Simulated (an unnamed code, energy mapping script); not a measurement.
# EuCd2P2: energy mapping under PBEsol+U (1.2 eV)

Aim: the exchange couplings of EuCd2P2 from the energies of a few collinear orders, and the ordering temperature that they give.

Calculated with the unnamed code; PBEsol with U = 1.2 eV on Eu f, ortho-atomic projectors; plane waves, U on orthogonalised atomic orbitals unless named otherwise, collinear spin, no spin–orbit coupling.

### 1. The starting structure

Symmetry: P-3m1, No. 164, trigonal system. The conventional cell has a = 4.340 Å, b = 4.340 Å, c = 7.133 Å, α = 90.00°, β = 90.00°, γ = 120.00°. Nearest to Eu lie 6 P at 3.06 Å. Cd has 4 P at 2.64 to 2.79 Å nearest. Nearest to P lie 4 Cd at 2.64 to 2.79 Å and 3 Eu at 3.06 Å. Farther neighbours are not listed.

The cell comes from a database of computed structures, and need not be the one that the compound takes in experiment.

The U corrects the self-interaction that lets semilocal functionals spread d and f electrons too far. Its value here is typed, not computed.

### 2. A first run with parallel moments

One run in the crystal's own cell, under PBEsol with U = 4.8 eV on Eu f, ortho-atomic projectors, shows which elements keep a moment. Transition or f elements with 0.3 μB or more enter the spin model; moments induced on other atoms do not.

Input file input.yaml:

```yaml
crystal:
  lattice:
    - [4.339728551, 0.0, 0.0]
    - [-2.169864275, 3.758315171, 0.0]
    - [0.0, 0.0, 7.13261692]
  atoms:
    - { symbol: Eu, position: [0.0, 0.0, 0.0], spin: 7.0 }
    - { symbol: Cd, position: [0.666666667, 0.333333333, 0.36159118] }
    - { symbol: Cd, position: [0.333333333, 0.666666667, 0.63840882] }
    - { symbol: P, position: [0.666666667, 0.333333333, 0.75297234] }
    - { symbol: P, position: [0.333333333, 0.666666667, 0.24702766] }
magnetization:
  spin_polarized: true
kpoints:
  mp_grid: { grid: [8, 8, 4] }
hamiltonian:
  xc: pbesol
  hubbard:
    sites: [{ species: Eu, l: f, u_eff: 4.8 }]
    projectors: ortho-atomic
scf:
  occupations: { method: fermi_dirac, width: 0.1 }
output:
  eigenvalues: true
```

The run is started by

```
$ dft run input.yaml --threads 4 --pin off --max-ram 8192MiB --backend cpu --events-out ev --progress --plain --runs-dir out
```

Numbers of over 12 decimals in the logs are rounded to 6 here.

The program printed:

```text
Engine: dft, aarch64-unknown-linux-gnu
Pseudopotentials: kind: paw
Pseudopotential: Eu, paw, valence charge 17, recommended cutoff 420 eV (normal), Eu.paw
Pseudopotential: Cd, paw, valence charge 20, recommended cutoff 420 eV (normal), Cd.paw
Pseudopotential: P, paw, valence charge 5, recommended cutoff 420 eV (normal), P.paw
Functional definition: PBEsol
  exchange = pbesol_x
  correlation = pbesol_c
Crystal: 5 atoms, lattice volume = 116.333 Å³
Basis set: ecut = 420 eV, 2273 PW (Γ)
Bands: 47, of which v1, the nominal top of the filled ones, is band 34 counted from 1 (33 counted from 0)
Symmetry: 12 space group operations
Space group: P-3m1 (ITA 164), of the structure as read, at distance tolerance 4.9e-5 Å
Magnetic group: BNS 164.85 (UNI 1315), of the structure as read, at distance tolerance 4.9e-5 Å
k-points: 35 of 256
Non-local potential: Eu, projectors of the file, l = 0: 3, l = 1: 2, l = 2: 2, l = 3: 3
Non-local potential: Cd, projectors of the file, l = 0: 3, l = 1: 2, l = 2: 2, l = 3: 1
Non-local potential: P, projectors of the file, l = 0: 2, l = 1: 2, l = 2: 2
PAW form: soft (Blöchl's): semilocal exchange-correlation on the pseudo side does not see the compensation charge
PAW frozen core: Eu, regenerated for the run's functional, and the local potential with it (the file was generated under x = pbe(κ = 0.804, μ = 0.219515), c = pbe(β = 0.066725))
PAW frozen core: Cd, regenerated for the run's functional, and the local potential with it (the file was generated under x = pbe(κ = 0.804, μ = 0.219515), c = pbe(β = 0.066725))
PAW frozen core: P, regenerated for the run's functional, and the local potential with it (the file was generated under x = pbe(κ = 0.804, μ = 0.219515), c = pbe(β = 0.066725))
PAW one-centre angular grid: Eu, 590 points (default); XC on 64 Gauss nodes
PAW one-centre angular grid: Cd, 590 points (default); XC on 64 Gauss nodes
PAW one-centre angular grid: P, 110 points (default); XC on 64 Gauss nodes
Initial density: superposition of atomic densities (chi_scale 0.1, normalization cell, long waves kept (reshape's long-wave potential 0.17 eV rms))
Initial wavefunctions: pseudopotential atomic-orbital guess
Functional: x = pbesol(κ = 0.804, μ = 0.123457), c = pbesol(β = 0.046)
SCF iter   1: F=—  HF=-26514.314918 eV  |F-HF|=—  |Δ(HF+E_count)|=         —  Δρ=3.16e-2 (↑3.16e-2 ↓2.30e-2)  dr2=2.07e0  dr2_m=4.31e-1  M=6.971 μB ∫|m|=7.038 μB  β_m=0.30  ethr=3.10e-3  ⟨swp⟩=6.7  Hψ=13067  notcnv=0  defer=14
preconditioner: auto → Kerker (q_TF=auto, 2.489 Å⁻¹)  [metal: Δε(μ)=0.052 eV  Ē_g=12.031 eV  σ=0.100 eV  W_gap=0.13  n_scr=34 (ndim 8)  ℏωp=24.1 eV  f_vac=0.011  D(μ)=0.50/eV (n_scr^D=2)]
[...]
SCF iter   3: F=—  HF=-26515.511480 eV  |F-HF|=—  |Δ(HF+E_count)|=   2.78e-5  Δρ=7.53e-5 (↑7.53e-5 ↓6.48e-5)  dr2=1.14e-4  dr2_m=2.81e-7  M=6.998 μB ∫|m|=7.153 μB  β_m=0.38  ethr=9.83e-8  ⟨swp⟩=2.1  Hψ=4457  notcnv=0
SCF iter   4: F=—  HF=-26515.511466 eV  |F-HF|=—  |Δ(HF+E_count)|=   1.40e-5  Δρ=3.18e-5 (↑3.18e-5 ↓3.15e-5)  dr2=4.65e-5  dr2_m=4.55e-9  M=6.998 μB ∫|m|=7.154 μB  β_m=0.49  ethr=9.83e-8  ⟨swp⟩=1.0  Hψ=3290  notcnv=0
SCF iter   5: F=—  HF=-26515.511458 eV  |F-HF|=—  |Δ(HF+E_count)|=   8.10e-6  Δρ=1.96e-5 (↑1.96e-5 ↓1.62e-5)  dr2=5.57e-6  dr2_m=3.98e-8  M=6.998 μB ∫|m|=7.154 μB  β_m=0.62  ethr=6.95e-8  ⟨swp⟩=1.7  Hψ=3429  notcnv=0
SCF iter   6: F=—  HF=-26515.511457 eV  |F-HF|=—  |Δ(HF+E_count)|=   1.15e-6  Δρ=7.04e-6 (↑7.04e-6 ↓7.04e-6)  dr2=5.25e-7  dr2_m=8.38e-10  M=6.998 μB ∫|m|=7.154 μB  β_m=0.81  ethr=8.31e-9  ⟨swp⟩=1.9  Hψ=3749  notcnv=0
SCF iter   7: F=-26515.511457 eV  HF=-26515.511457 eV  |F-HF|=1.15e-8  |Δ(HF+E_count)|=   8.03e-8  Δρ=2.70e-6 (↑2.70e-6 ↓2.44e-6)  dr2=6.08e-8  dr2_m=4.76e-10  M=6.998 μB ∫|m|=7.154 μB  ethr=1.49e-10  ⟨swp⟩=4.9  Hψ=13279  notcnv=0
SCF 1 converged in 7 iterations: F = -26515.511457 eV  dr2 = 6.08e-8
[...]
SCF converged after 15 iterations (8 of them in the search for the orbital order of the open f shells)
Magnetization: 6.9983 μB (36.9991 up, 30.0009 down)
Absolute magnetization: 7.1557 μB (∫|ρ↑−ρ↓|, with the PAW one-centre terms)
Spin contamination: 0.0146 ħ² per cell (⟨S²⟩ above its minimum at these occupations)
Per-site moments (μB) at R_I (Å): [(6.873692, 1.263505), (-0.00262793, 1.087113), (-0.00262793, 1.087113), (-0.026493, 1.087113), (-0.026493, 1.087113)]
Free energy (F): -26515.511457 eV
Harris-Foulkes:  -26515.511457 eV  (|F-HF|=1.15e-8)
Internal energy: -26515.508689 eV  (E = F + TS)
E sigma→0 (E₀):  -26515.510073 eV
Entropy (-TS):   -0.002768 eV (-0.554 meV/atom)
Fermi energy:    11.013225 eV
--- Per-component energies (eV) ---
  E_band       = -897.677612
  E_kinetic    = 1498.605463
  E_local      = -9478.868136  (includes V_loc(G=0)·N_el)
  E_nonlocal   = 622.480908
  E_hartree    = 4281.216666
  E_xc         = -648.608083
  E_vxc        = -765.604386  (∫ρ·V_xc dr)
  E_hubbard    = 0.175098  (on-site DFT+U / exact-exchange correction)
  E_vhub       = -16.336132  (the Hubbard potential's part of the band-sum identity)
  E_paw        = -15425.189146  (= ΣΔE_a)
  E_vpaw       = -1320.388814  (= ΣTr[D̂ρ^β])
  E_aug_tail   = 0.000029  (compensation charges beyond the density's cutoff)
  E_ewald      = -7366.684432
  E_core_change = 1.362943  (= ΣΔE_core)
  E_smearing   = -0.002768  (= −TS)
  E_closure    = -0.000000  (closes the sum)
  Σ components = -26515.511457   (vs F -26515.511457, Δ=0.00e0)
--- Band table (eV; the first three rows and the last of 70) ---
  k-point 0 ↑: bands = [... 30 lower, 9.5206, 9.5746, 9.5746, 9.6493, 10.8567, 10.8567, 10.8934, 11.1164, ... 9 higher]
  k-point 1 ↑: bands = [... 30 lower, 9.5072, 9.5756, 9.5756, 9.6493, 9.9793, 10.6221, 10.6221, 11.3190, ... 9 higher]
  k-point 2 ↑: bands = [... 30 lower, 9.4815, 9.5755, 9.5755, 9.6493, 9.7033, 10.3897, 10.3897, 11.2261, ... 9 higher]
  k-point 34 ↓: bands = [... 30 lower, 12.6142, 13.0471, 14.0717, 14.2949, 14.9128, 15.0808, 16.1955, 16.5922, ... 9 higher]
Occupation matrices written to <dir>
```

Elapsed: 15 s, on 4 threads of Arm Neoverse V2, shared host; peak memory 0.64 GiB.

Spin moment in the sphere by atom:

| atom | spin moment in the sphere (μB) |
| --- | --- |
| Eu1 | 6.87 |
| Cd2 | 0.00 |
| Cd3 | 0.00 |
| P4 | -0.03 |
| P5 | -0.03 |

The run ends ferromagnetic; Eu carries the moments.

### 3. One set of occupation matrices for all orders

A corrected shell can settle in several orbital fillings. One parallel run, with an occupation width a fifth wider than the orders use, therefore is to supply the occupation matrices. All orders start from them.

input.yaml, the sections that differ from step 2:

```yaml
kpoints:
  mp_grid: { grid: [7, 7, 4] }
hamiltonian:
  xc: pbesol
  hubbard:
    sites: [{ species: Eu, l: f, u_eff: 1.2 }]
    projectors: ortho-atomic
scf:
  occupations: { method: fermi_dirac, width: 0.12 }
# crystal, magnetization, output: as in step 2
```

The program printed:

```text
[...]
Crystal: 5 atoms, lattice volume = 116.333 Å³
Basis set: ecut = 420 eV, 2273 PW (Γ)
Bands: 45, of which v1, the nominal top of the filled ones, is band 34 counted from 1 (33 counted from 0)
Symmetry: 12 space group operations
[...]
k-points: 28 of 196
[...]
Starting moments: Σ|m| = 7 μB on 1 of 5 sites
[...]
SCF iter   1: F=—  HF=-26515.726127 eV  |F-HF|=—  |Δ(HF+E_count)|=         —  Δρ=1.92e-1 (↑1.92e-1 ↓1.43e-1)  dr2=1.06e1  dr2_m=2.93e1  M=7.002 μB ∫|m|=7.498 μB  β_m=1.00  ethr=3.10e-3  ⟨swp⟩=6.1  Hψ=9219  notcnv=0
[...]
SCF iter  14: F=—  HF=-26515.704462 eV  |F-HF|=—  |Δ(HF+E_count)|=   1.22e-3  Δρ=9.45e-5 (↑6.34e-5 ↓9.45e-5)  dr2=3.44e-6  dr2_m=6.27e-6  M=6.970 μB ∫|m|=7.100 μB  β_m=0.30  ethr=2.46e-8  ⟨swp⟩=2.6  Hψ=4215  notcnv=0  defer=76
[...]
spin-set hold released at iteration 14 (site moments contracting): the magnetisation degrees of freedom join the quasi-Newton model from the next iteration; the mixer history was flushed
SCF iter  15: F=—  HF=-26515.705080 eV  |F-HF|=—  |Δ(HF+E_count)|=   6.18e-4  Δρ=1.21e-4 (↑1.21e-4 ↓8.66e-5)  dr2=1.50e-6  dr2_m=1.13e-5  M=6.970 μB ∫|m|=7.099 μB  β_m=0.60  ethr=5.13e-9  ⟨swp⟩=2.1  Hψ=3921  notcnv=0  defer=76
[...]
SCF iter  19: F=-26515.705711 eV  HF=-26515.705711 eV  |F-HF|=5.09e-10  |Δ(HF+E_count)|=   2.72e-7  Δρ=1.27e-6 (↑8.84e-7 ↓1.27e-6)  dr2=2.26e-9  dr2_m=7.42e-10  M=6.970 μB ∫|m|=7.100 μB  ethr=1.49e-10  ⟨swp⟩=8.0  Hψ=10125  notcnv=0
SCF 1 converged in 19 iterations: F = -26515.705711 eV  dr2 = 2.26e-9
[...]
SCF converged after 19 iterations
Magnetization: 6.9702 μB (36.9851 up, 30.0149 down)
Absolute magnetization: 7.1030 μB (∫|ρ↑−ρ↓|, with the PAW one-centre terms)
[...]
Per-site moments (μB) at R_I (Å): [(6.789185, 1.263505), (0.00109012, 1.087113), (0.00109012, 1.087113), (-0.023261, 1.087113), (-0.023261, 1.087113)]
Free energy (F): -26515.705711 eV
[...]
Internal energy: -26515.653235 eV  (E = F + TS)
E sigma→0 (E₀):  -26515.679473 eV
Entropy (-TS):   -0.052476 eV (-10.495 meV/atom)
Fermi energy:    11.321710 eV
[...]
--- Band table (eV; the first three rows and the last of 56) ---
  k-point 0 ↑: bands = [... 30 lower, 10.6008, 10.6635, 10.6635, 10.7298, 11.1088, 11.2365, 11.2365, 11.2424, ... 7 higher]
  k-point 1 ↑: bands = [... 30 lower, 10.5628, 10.6643, 10.6643, 10.7297, 10.7553, 11.0986, 11.0986, 11.3740, ... 7 higher]
  k-point 2 ↑: bands = [... 30 lower, 10.5579, 10.6649, 10.6649, 10.7298, 10.7369, 10.9990, 10.9990, 11.2203, ... 7 higher]
  k-point 27 ↓: bands = [... 30 lower, 12.6678, 12.8732, 14.1112, 14.3918, 14.6854, 14.7145, 15.7869, 16.2700, ... 7 higher]
Occupation matrices written to <dir>
```

Wall time 8.1 s (4 threads); peak memory 0.62 GiB.

Numbers from this step:

```yaml
final_state: ferromagnetic
electrons_in_the_corrected_shells: 6.872 e
largest_moment: 6.789 μB
```

### 4. Parallel start in cell A (10 atoms)

The parallel order is the zero of energy for this cell and mesh.

Input file input.yaml:

```yaml
crystal:
  lattice:
    - [-4.339728551, 0.0, 0.0]
    - [1.0e-09, 7.516630342, 0.0]
    - [2.169864275, -3.758315171, -7.13261692]
  atoms:
    - { symbol: Eu, position: [0.0, 0.0, 0.0], spin: 7.0 }
    - { symbol: Eu, position: [0.5, 0.5, 0.0], spin: 7.0 }
    - { symbol: Cd, position: [0.31920441, 0.985871076, 0.63840882] }
    - { symbol: Cd, position: [0.81920441, 0.485871077, 0.63840882] }
    - { symbol: Cd, position: [0.68079559, 0.014128924, 0.36159118] }
    - { symbol: Cd, position: [0.18079559, 0.514128923, 0.36159118] }
    - { symbol: P, position: [0.12351383, 0.790180496, 0.24702766] }
    - { symbol: P, position: [0.62351383, 0.290180497, 0.24702766] }
    - { symbol: P, position: [0.87648617, 0.209819504, 0.75297234] }
    - { symbol: P, position: [0.37648617, 0.709819503, 0.75297234] }
magnetization:
  spin_polarized: true
kpoints:
  mp_grid: { grid: [7, 4, 7] }
hamiltonian:
  xc: pbesol
  hubbard:
    sites:
      - { species: Eu, l: f, u_eff: 1.2 }
      - { site: 0, l: f, u_eff: 1.2, starting_ns: [{ spin: up, occupation_matrix: eu1_major }, { spin: down, occupation_matrix: eu1_minor }] }
      - { site: 1, l: f, u_eff: 1.2, starting_ns: [{ spin: up, occupation_matrix: eu1_major }, { spin: down, occupation_matrix: eu1_minor }] }
    projectors: ortho-atomic
    occupation_matrices:
      eu1_major:
        matrix:
          - [0.985, 0.0, 0.0, 0.0, 0.0, 0.0, 0.005]
          - [0.0, 0.979, 0.0, 0.0, -0.008, 0.0, 0.0]
          - [0.0, 0.0, 0.979, -0.008, 0.0, 0.0, 0.0]
          - [0.0, 0.0, -0.008, 0.975, 0.0, 0.0, 0.0]
          - [0.0, -0.008, 0.0, 0.0, 0.975, 0.0, 0.0]
          - [0.0, 0.0, 0.0, 0.0, 0.0, 0.986, 0.0]
          - [0.005, 0.0, 0.0, 0.0, 0.0, 0.0, 0.971]
      eu1_minor:
        matrix:
          - [0.003, 0.0, 0.0, 0.0, 0.0, 0.0, -0.002]
          - [0.0, 0.002, 0.0, 0.0, 0.0, 0.0, 0.0]
          - [0.0, 0.0, 0.002, 0.0, 0.0, 0.0, 0.0]
          - [0.0, 0.0, 0.0, 0.005, 0.0, 0.0, 0.0]
          - [0.0, 0.0, 0.0, 0.0, 0.005, 0.0, 0.0]
          - [0.0, 0.0, 0.0, 0.0, 0.0, 0.002, 0.0]
          - [-0.002, 0.0, 0.0, 0.0, 0.0, 0.0, 0.003]
scf:
  occupations: { method: fermi_dirac, width: 0.1 }
output:
  eigenvalues: true
  write_density: true
  write_potential: true
  elf: true
  volumetric_format: npy
```

The program printed:

```text
[...]
Crystal: 10 atoms, lattice volume = 232.667 Å³
Basis set: ecut = 420 eV, 4545 PW (Γ)
Bands: 89, of which v1, the nominal top of the filled ones, is band 67 counted from 1 (66 counted from 0)
Symmetry: 8 space group operations
[...]
k-points: 60 of 196
[...]
Starting moments: Σ|m| = 14 μB on 2 of 10 sites
[...]
SCF iter   1: F=—  HF=-53031.471950 eV  |F-HF|=—  |Δ(HF+E_count)|=         —  Δρ=1.92e-1 (↑1.92e-1 ↓1.43e-1)  dr2=2.13e1  dr2_m=5.87e1  M=14.001 μB ∫|m|=14.998 μB  β_m=1.00  ethr=3.10e-3  ⟨swp⟩=6.4  Hψ=39488  notcnv=0  defer=3
[...]
SCF iter  18: F=-53031.402226 eV  HF=-53031.402226 eV  |F-HF|=6.35e-9  |Δ(HF+E_count)|=   3.18e-8  Δρ=2.05e-6 (↑2.05e-6 ↓7.06e-7)  dr2=1.41e-8  dr2_m=1.76e-9  M=13.957 μB ∫|m|=14.218 μB  ethr=7.25e-11  ⟨swp⟩=1.3  Hψ=27199  notcnv=0
SCF 1 converged in 18 iterations: F = -53031.402226 eV  dr2 = 1.41e-8
[...]
SCF converged after 18 iterations
an eigenvalue changed by more than its tolerance at an iteration that met the thresholds in force, so the SCF went on 1 time: the last check found none over its tolerance
Magnetization: 13.9569 μB (73.9785 up, 60.0215 down)
Absolute magnetization: 14.2237 μB (∫|ρ↑−ρ↓|, with the PAW one-centre terms)
[...]
Per-site moments (μB) at R_I (Å): [(6.796954, 1.263505), (6.796954, 1.263505), (0.00098471, 1.087113), (0.00098471, 1.087113), (0.00098471, 1.087113), (0.00098471, 1.087113), (-0.023312, 1.087113), (-0.023312, 1.087113), (-0.023312, 1.087113), (-0.023312, 1.087113)]
Free energy (F): -53031.402226 eV
[...]
Internal energy: -53031.344414 eV  (E = F + TS)
E sigma→0 (E₀):  -53031.373320 eV
Entropy (-TS):   -0.057812 eV (-5.781 meV/atom)
Fermi energy:    11.330115 eV
[...]
--- Specified on-site occupations, and those of the state reported ---
  electrons in the specified blocks: 13.7440 specified, 13.7643 found
  site 1 (l=f) ↑: largest change of an orbital's occupation 0.0023; electrons 6.8500 specified, 6.8616 found; spectral distance 0.0045
[...]
site 0 (l=f) ↓: largest change of an orbital's occupation 0.0008; electrons 0.0220 specified, 0.0205 found; spectral distance 0.0008
[...]
--- Band table (eV; the first three rows and the last of 120) ---
  k-point 0 ↑: bands = [... 63 lower, 10.7170, 10.7172, 10.7275, 10.7381, 10.7583, 10.7853, 10.9225, 10.9416, ... 18 higher]
  k-point 1 ↑: bands = [... 63 lower, 10.7174, 10.7176, 10.7277, 10.7377, 10.7502, 10.7853, 10.8498, 10.8609, ... 18 higher]
  k-point 2 ↑: bands = [... 63 lower, 10.7182, 10.7183, 10.7271, 10.7318, 10.7366, 10.7853, 10.7923, 10.8059, ... 18 higher]
  k-point 59 ↓: bands = [... 63 lower, 12.8331, 12.9337, 13.5595, 13.6048, 13.8362, 14.7882, 14.9677, 15.8076, ... 18 higher]
Occupation matrices written to <dir>
```

Elapsed: 78 s, on 4 threads; peak memory 2.2 GiB; 4.8 min of CPU time.

Spin moment in the sphere by atom:

```csv
atom,spin moment in the sphere (μB)
Eu1,6.80
Eu2,6.80
Cd3,0.00
Cd4,0.00
Cd5,0.00
Cd6,0.00
P7,-0.02
P8,-0.02
P9,-0.02
P10,-0.02
```

The run ends ferromagnetic.

Spin density in the ac plane at fractional y = 0.000, with atoms of Eu and Cd within 0.2 Å of it.

Ten even steps from '_' (0 e/Å³) to '@' (15 e/Å³), each cell a mean:
```
**::____________________..++
..________________________..
____________________________
____________________________
____________________________
____________________________
____________________________
____________________________
____________________________
____________________________
____________________________
____________________________
____________________________
____________________________
____________________________
____________________________
____________________________
____________________________
____________________________
____________________________
____________________________
____________________________
==::______________________::
@@++____________________..**
```
Columns run along a (4.3 Å), rows up along c (8.3 Å). Atoms in or near the plane, at fractional coordinates: Eu at (0.00, 0.00), Cd at (0.32, 0.64), Cd at (0.68, 0.36).

ELF in the ac plane at fractional y = 0.000, with atoms of Eu and Cd within 0.2 Å of it. It is the smooth field of the valence electrons, not physical close to the nuclei.

Values, 24 rows by 14 columns, each cell a mean:
```
0.34 0.67 0.74 0.44 0.11 0.06 0.09 0.10 0.06 0.08 0.37 0.72 0.73 0.41
0.75 0.73 0.51 0.19 0.06 0.10 0.14 0.13 0.07 0.07 0.30 0.64 0.77 0.75
0.57 0.40 0.16 0.07 0.09 0.16 0.19 0.16 0.09 0.06 0.15 0.39 0.58 0.63
0.15 0.08 0.06 0.10 0.16 0.20 0.20 0.18 0.13 0.07 0.06 0.11 0.18 0.20
0.11 0.12 0.15 0.18 0.19 0.19 0.19 0.19 0.17 0.14 0.12 0.10 0.10 0.10
0.26 0.21 0.19 0.21 0.27 0.30 0.28 0.21 0.18 0.21 0.25 0.30 0.31 0.30
0.31 0.21 0.22 0.35 0.47 0.51 0.44 0.29 0.19 0.24 0.36 0.46 0.48 0.44
0.27 0.20 0.33 0.54 0.73 0.74 0.57 0.34 0.20 0.26 0.43 0.52 0.53 0.45
0.21 0.22 0.43 0.66 0.85 0.77 0.55 0.30 0.19 0.29 0.44 0.51 0.49 0.38
0.19 0.22 0.40 0.56 0.64 0.55 0.39 0.21 0.19 0.30 0.39 0.42 0.39 0.30
0.17 0.18 0.28 0.37 0.39 0.32 0.22 0.16 0.19 0.24 0.26 0.26 0.25 0.22
0.16 0.15 0.17 0.19 0.19 0.17 0.15 0.16 0.16 0.16 0.16 0.16 0.16 0.16
0.17 0.20 0.20 0.20 0.20 0.20 0.17 0.16 0.19 0.26 0.30 0.27 0.19 0.16
0.21 0.29 0.35 0.35 0.33 0.25 0.18 0.22 0.36 0.50 0.52 0.45 0.29 0.18
0.25 0.39 0.47 0.47 0.40 0.24 0.19 0.36 0.55 0.75 0.75 0.56 0.34 0.19
0.32 0.46 0.53 0.51 0.39 0.22 0.22 0.44 0.66 0.86 0.77 0.53 0.30 0.19
0.37 0.49 0.52 0.47 0.34 0.20 0.22 0.40 0.54 0.61 0.53 0.37 0.21 0.22
0.34 0.39 0.40 0.36 0.28 0.20 0.19 0.29 0.36 0.38 0.31 0.22 0.19 0.24
0.17 0.17 0.18 0.17 0.17 0.18 0.18 0.20 0.21 0.21 0.19 0.18 0.17 0.17
0.08 0.09 0.08 0.07 0.07 0.12 0.17 0.19 0.20 0.19 0.17 0.12 0.08 0.07
0.43 0.46 0.36 0.18 0.07 0.07 0.13 0.19 0.20 0.16 0.10 0.06 0.12 0.28
0.75 0.75 0.69 0.45 0.14 0.06 0.10 0.16 0.16 0.10 0.07 0.17 0.48 0.68
0.54 0.67 0.77 0.60 0.22 0.06 0.08 0.12 0.10 0.06 0.14 0.47 0.73 0.71
0.05 0.43 0.78 0.60 0.20 0.06 0.07 0.09 0.07 0.06 0.28 0.67 0.73 0.32
```
Columns run along a (4.3 Å), rows up along c (8.3 Å). Atoms in or near the plane, at fractional coordinates: Eu at (0.00, 0.00), Cd at (0.32, 0.64), Cd at (0.68, 0.36).

(Part 1 of 3 ends here.)

[Logs and program files are shortened in this print: banners, set-up blocks, solver, clock and traceback lines can be left out without a mark of their own.]

[Logs are printed without paths, hosts, clocks, repeated set-up lines and the standing remarks that a program may print on its own settings, such as how far it seeks lower states.]

[Hosts, paths, dates, database ids (printed as entryN), source tags and the programs' standing remarks are cut or masked in the printed files.]

[Where a cell is said to come from a database of computed structures, the database is the Materials Project.]
